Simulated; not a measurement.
# Lattice dynamics of ZrPbO3 (model cell, started as cubic perovskite with Zr in the octahedra), part 2 of 2

Task: relax ZrPbO3 (model cell, started as cubic perovskite with Zr in the octahedra), then find its harmonic phonons.

DFT LDA, scalar-relativistic, plane waves, PAW; PAW set soft_1.

So far. Step 5 (Tight relaxation, k-mesh 12×12×12): The forces vanish by symmetry and the pressure is -0.002 GPa, within the tolerances set. The cell now holds 13.87 Å³/atom. Step 6 (Linear response at the zone centre): Before it was imposed, the acoustic sum rule was missed by 2.2e-5 eV/Å² and the charge sum rule by 0.0014 e. Small misses are needed for a sound result but don't prove that mesh and cutoff are converged. The relaxed cell has a = 4.108 Å (conventional setting).

## 7. Response at finite wavevector

Stability and thermal properties need the whole zone. Linear response on a 4×4×4 q mesh gives force constants as far as a supercell of that size would, and the tensors from the zone-centre run are typed in so that the long-range dipole term is interpolated apart.

The input, input.yaml:

```yaml
crystal:
  lattice:
    - [4.108431557, 0.0, 0.0]
    - [0.0, 4.108431557, 0.0]
    - [0.0, 0.0, 4.108431557]
  atoms:
    - { symbol: Pb, position: [0.0, 0.0, 0.0] }
    - { symbol: Zr, position: [0.5, 0.5, 0.5] }
    - { symbol: O, position: [0.5, 0.5, 0.0] }
    - { symbol: O, position: [0.5, 0.0, 0.5] }
    - { symbol: O, position: [0.0, 0.5, 0.5] }
kpoints:
  mp_grid: { grid: [12, 12, 12] }
hamiltonian:
  xc: lda
  pseudopotentials: { kind: paw, paw: { folder: soft_1 }, xc_functional: pbe }
scf:
  occupations: { method: fixed }
output:
  eigenvalues: true
phonons:
  method: dfpt
  qmesh: [4, 4, 4]
  temperatures: { t_max: 1000, t_step: 50 }
  qpath:
    path:
      - [[0.0, 0.0, 0.0], [0.0, 0.5, 0.0], [0.5, 0.5, 0.0], [0.0, 0.0, 0.0], [0.5, 0.5, 0.5], [0.0, 0.5, 0.0]]
      - [[0.5, 0.5, 0.5], [0.5, 0.5, 0.0]]
    npoints: 10
  non_analytic_term:
    high_frequency_dielectric_tensor: [[6.9289, 0.0, 0.0], [0.0, 6.9289, 0.0], [0.0, 0.0, 6.9289]]
    born_effective_charges:
      - { species: Pb, tensor: [[3.9224, 0.0, 0.0], [0.0, 3.9224, 0.0], [0.0, 0.0, 3.9224]] }
      - { species: Zr, tensor: [[5.9156, 0.0, 0.0], [0.0, 5.9156, 0.0], [0.0, 0.0, 5.9156]] }
      - { species: O, tensor: [[-2.4858, 0.0, 0.0], [0.0, -2.4858, 0.0], [0.0, 0.0, -4.8664]] }
      - { species: O, tensor: [[-2.4858, 0.0, 0.0], [0.0, -4.8664, 0.0], [0.0, 0.0, -2.4858]] }
      - { species: O, tensor: [[-4.8664, 0.0, 0.0], [0.0, -2.4858, 0.0], [0.0, 0.0, -2.4858]] }
    source: "zone-centre run at this cell"
```

The run is started by

```
dft run input.yaml --threads 4 --pin off --max-ram 16384MiB --backend cpu --events-out ev --progress --plain --runs-dir out
```

Elapsed: 40 min, on 4 threads of Arm Neoverse V1, shared host; peak memory 6.9 GiB.

Numbers from this step:

| Quantity | Value |
| --- | --- |
| sum-rule residual before enforcement | 9.93e-6 eV/Å² |
| lowest frequency on the path | -193.0 cm⁻¹ |
| highest frequency on the path or at a solved wavevector | 857.7 cm⁻¹ |
| lowest mode on the q mesh (acoustic modes at Γ apart) | -193.0 cm⁻¹ |

Frequencies (cm⁻¹) solved at each irreducible wavevector; negative means imaginary. Frequencies by wavevector, by row:

```
q in reciprocal lattice units  star  mode 1  mode 2  mode 3  mode 4  mode 13  mode 14  mode 15
                        0 0 0     1  -143.3  -143.3  -143.3       0    575.3    575.3    575.3
                     0 0 0.25     6  -104.6  -104.6    28.4    28.4    573.4    573.4    747.4
                     0 0 -0.5     3   -58.6   -58.6      35      35      571      571      773
                  0 0.25 0.25    12  -133.3   -79.9   -68.1      18    571.1    609.6    777.9
                  0 0.25 -0.5    12    -134   -70.4   -68.2   -41.5    568.4    615.4    801.4
                  0 -0.5 -0.5     3  -187.3   -99.5   -99.5   -17.9    565.5    629.8    827.5
               0.25 0.25 0.25     8  -121.7  -115.8  -115.8   -11.9    605.5    605.5    803.9
               0.25 0.25 -0.5    12  -143.2  -119.6   -93.4   -55.8    601.4      616    823.7
               0.25 -0.5 -0.5     6  -190.1  -135.1  -135.1   -40.7    603.1    624.7    843.5
               -0.5 -0.5 -0.5     1    -193    -193    -193   -55.1    619.6    619.6    857.7
```

Interpolated from a 4×4×4 q mesh, with the LO-TO term (at Γ the limit along the path; where Γ stands inside the path, tables give the limit on arrival). The phonon branches at the labelled points (cm⁻¹):

```
    point  branch 1  branch 2  branch 3  branch 4  branch 12  branch 13  branch 14  branch 15
        Γ      -143      -143         0         0        320        575        575        708
  halfway      -105      -105        28        28        348        573        573        747
        X       -59       -59        35        35        382        571        571        773
  halfway      -134       -70       -68       -42        368        568        615        801
        M      -187      -100      -100       -18        353        566        630        828
  halfway      -133       -80       -68        18        348        571        610        778
        Γ      -143      -143         0         0        320        575        575        708
  halfway      -122      -116      -116       -12        339        606        606        804
        R      -193      -193      -193       -55        303        620        620        858
  halfway      -143      -120       -93       -56        350        601        616        824
        X       -59       -59        35        35        382        571        571        773
jump to R      -193      -193      -193       -55        303        620        620        858
  halfway      -190      -135      -135       -41        328        603        625        844
        M      -187      -100      -100       -18        353        566        630        828
```

The phonon density of states has structure finer than the step of the table below, so its rows give means over 25 cm⁻¹, whole bins alone (the curve runs from -195 to 855 cm⁻¹). Peaks (cm⁻¹: height): -95.0: 0.0354, -55.0: 0.0407, 145.0: 0.0320, 205.0: 0.0316, 355.0: 0.0305, 575.0: 0.0499, 615.0: 0.0341.

Tetrahedra on a 16×16×16 mesh, mean over bins of 10 cm-1. Interpolated from a 4×4×4 q mesh. Table of phonon density of states by wavenumber; means over each step:

wavenumber (cm⁻¹), phonon density of states (1/cm⁻¹/cell) and a bar:
```
     -175     0.0106 ##########
     -150     0.0131 ############
     -125     0.0223 #####################
     -100     0.0296 ###########################
      -75     0.0265 ########################
      -50     0.0326 ##############################
      -25     0.0151 ##############
        0     0.0081 #######
       25     0.0140 #############
       50     0.0212 ###################
       75     0.0197 ##################
      100     0.0201 ##################
      125     0.0207 ###################
      150     0.0280 ##########################
      175     0.0250 #######################
      200     0.0292 ###########################
      225     0.0287 ##########################
      250     0.0272 #########################
      275     0.0262 ########################
      300     0.0195 ##################
      325     0.0088 ########
      350     0.0240 ######################
      375     0.0080 #######
      400     0.0000 
      425     0.0000 
      450     0.0000 
      475     0.0000 
      500     0.0000 
      525     0.0000 
      550     0.0010 #
      575     0.0303 ############################
      600     0.0275 #########################
      625     0.0212 ###################
      650     0.0000 
      675     0.0000 
      700     0.0001 
      725     0.0014 #
      750     0.0035 ###
      775     0.0086 ########
      800     0.0110 ##########
      825     0.0112 ##########
```

The partial phonon density of states has structure finer than the step of the table below, so its rows give means over 25 cm⁻¹, whole bins alone (the curve runs from -201 to 892 cm⁻¹). Peaks (cm⁻¹: height): O -125.4: 0.0208, 211.6: 0.0188, 349.1: 0.0191, 576.1: 0.0333, 617.3: 0.0306, 816.8: 0.0119; Pb -49.8: 0.0317, 39.6: 0.0119; Zr 135.9: 0.0130, 170.3: 0.0142, 294.1: 0.0152, 356.0: 0.00661.

Phonopy on the run's constants, 13x13x13 mesh, Gaussian sigma 7.8 cm-1. Interpolated from a 4×4×4 q mesh. Table of partial phonon density of states by wavenumber; means over each step; values in 1/cm⁻¹/cell:

```
wavenumber (cm⁻¹)        O       Pb       Zr
             -175   0.0102   7.4e-5   2.3e-5
             -150   0.0125   7.8e-4   7.4e-5
             -125   0.0176  0.00493   1.5e-4
             -100   0.0156   0.0124   1.5e-4
              -75   0.0108   0.0164   1.8e-4
              -50  0.00650   0.0274   3.9e-4
              -25  0.00314   0.0130   3.5e-4
                0   9.9e-4  0.00220   1.5e-4
               25  0.00495  0.00856  0.00118
               50  0.00813   0.0110  0.00195
               75   0.0100  0.00823  0.00275
              100  0.00952  0.00374  0.00466
              125   0.0123  0.00240  0.00951
              150   0.0128  0.00168   0.0117
              175   0.0126  0.00129   0.0118
              200   0.0173  0.00133  0.00968
              225   0.0162  0.00116   0.0111
              250   0.0141  0.00104   0.0118
              275   0.0115   9.8e-4   0.0136
              300  0.00608   7.3e-4   0.0127
              325  0.00654   2.4e-4  0.00364
              350   0.0164   2.5e-4  0.00560
              375  0.00523   6.4e-5  0.00321
              400   1.6e-4   5.8e-7   1.5e-4
              425        0        0        0
              450        0        0        0
              475        0        0        0
              500        0        0        0
              525   1.1e-6        0        0
              550  0.00237        0   1.3e-4
              575   0.0269        0  0.00128
              600   0.0271        0   7.3e-4
              625   0.0205        0   2.0e-4
              650   8.2e-4        0   3.5e-6
              675   2.8e-7        0        0
              700   1.6e-4        0   1.8e-5
              725  0.00136   8.2e-6   1.2e-4
              750  0.00339   1.2e-5   2.0e-4
              775  0.00818   2.0e-5   2.5e-4
              800   0.0106   1.5e-5   2.4e-4
              825   0.0108   5.8e-6   1.6e-4
              850  0.00415        0   4.0e-5
              875   2.2e-4        0   4.8e-7
```

Symmetry leaves 10 wavevectors to solve. The lowest mode among them, the acoustic zeros apart, lies at q = (-0.5, -0.5, -0.5) and is imaginary, 193.0i cm⁻¹, so the energy falls along it.

## 8. Summary of results

* space group after relaxation (within 0.01 Å): Pm-3m
* volume per atom: 13.9 Å³
* gap on the k-mesh: 2.37 eV
* highest optical mode at the zone centre (no LO-TO term): 575 cm⁻¹
* top of the zone-centre spectrum with the field: 708 cm⁻¹
* lowest optical zone-centre mode: -143 cm⁻¹
* mean high-frequency dielectric constant: 6.93
* largest Born charge (third of the trace): 5.92 e
* lowest mode on the q mesh (acoustic modes at Γ apart): -193 cm⁻¹
* highest frequency on the path or at a solved wavevector: 858 cm⁻¹
* imaginary modes on the 4×4×4 q mesh: yes

Modes are clearly imaginary (beyond 10i cm⁻¹) at 10 of the 10 irreducible wavevectors, most at q = (-0.5, -0.5, -0.5) (193.0i cm⁻¹), so this structure is not a minimum of the energy. Without the field, the optical modes at Γ span -143 to 575 cm⁻¹ (negative means imaginary). The highest mode in this list at Γ, 575.3 cm⁻¹, is mostly motion of O (95 % of the kinetic energy). With the macroscopic field of the longitudinal modes the top of the zone-centre spectrum lies at 708 cm⁻¹, against 575 cm⁻¹ without it. Among the real modes, the strongest infrared line is at 575 cm⁻¹. Spin-orbit coupling is left out, which can matter for the heavy elements here. The PAW files were made for PBE and serve the other functionals too. The starting cell was built on a prototype and not taken from a measurement, so the phase need not exist. These are harmonic frequencies at zero temperature: anharmonic shifts, linewidths and thermal expansion are left out.

[Logs are printed without paths, hosts, clocks, repeated set-up lines and the standing remarks that a program may print on its own settings, such as how far it seeks lower states.]

[Hosts, paths, dates, database ids (printed as entryN), source tags and the programs' standing remarks are cut or masked in the printed files.]
